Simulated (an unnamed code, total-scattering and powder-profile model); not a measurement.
# The PDF of Zn2SnS4

Space group Cmmm (no. 65), a = 7.3269 Å, b = 10.3678 Å, c = 3.6550 Å.

```csv
site,atom,x,y,z
2a,Sn,0,0,0
4f,Zn,1/4,1/4,1/2
4h,S,0.7527,0,1/2
4i,S,1/2,0.7455,0
```

The structure is made up (other elements in a known structure type) and was relaxed with DFT (PBE) in that symmetry; it need not be stable.

G(r) = 4πr[ρ(r) − ρ₀] is calculated in real space: each pair gives a Gaussian of variance (Ui + Uj)(1 − δ₂/r² + Qbroad²r²) and weight bi bj/⟨b⟩², damped by exp(−(Qdamp r)²/2) and cut at Qmax. Settings: X-ray weights (bi = Z), Uiso Sn 0.0066, Zn 0.0063, S 0.0072 Å², Qmax 27 Å⁻¹, Qdamp 0.06 Å⁻¹, Qbroad 0 Å⁻¹, δ₂ 2 Å², r up to 8.0 Å.

Q: Where are the maxima of G(r), and which pairs make the first ones?

| maximum (Å) | G (Å⁻²) | heaviest pairs near it |
| --- | --- | --- |
| 2.58 | 5.9 | Zn–S 2.588 to 2.592 Å, 6 per Zn on average; Sn–S 2.546 to 2.574 Å, 6 per Sn on average |
| 3.66 | 8.8 | Sn–Zn 3.662 Å, 8 per Sn on average; Zn–Zn 3.659 Å, 4 per Zn on average; Sn–Sn 3.655 Å, 2 per Sn on average |

Weights bi bj/⟨b⟩² an atom pair: Sn–Sn 4.05, Sn–Zn 2.43, Sn–S 1.29, Zn–Zn 1.46, Zn–S 0.78, S–S 0.41.

Maxima of clear prominence from the shortest distance on, r in Å (G in Å⁻²): 2.58 (5.9), 3.66 (8.8), 4.48 (2.2), 5.18 (-0.6), 5.79 (7.5), 6.34 (7.9), 7.32 (2.2), 7.77 (5.2).

The run (unnamed code, cell relaxation, PBE, Zn2SnS4, 7 atoms, k-mesh 4×4×7, cutoff 420 eV) took 14 s on 4 threads of Arm Neoverse V2, shared host.

[Logs are printed without paths, hosts, clocks, repeated set-up lines and the standing remarks that a program may print on its own settings, such as how far it seeks lower states.]

[A formula made up here can match a known compound.]
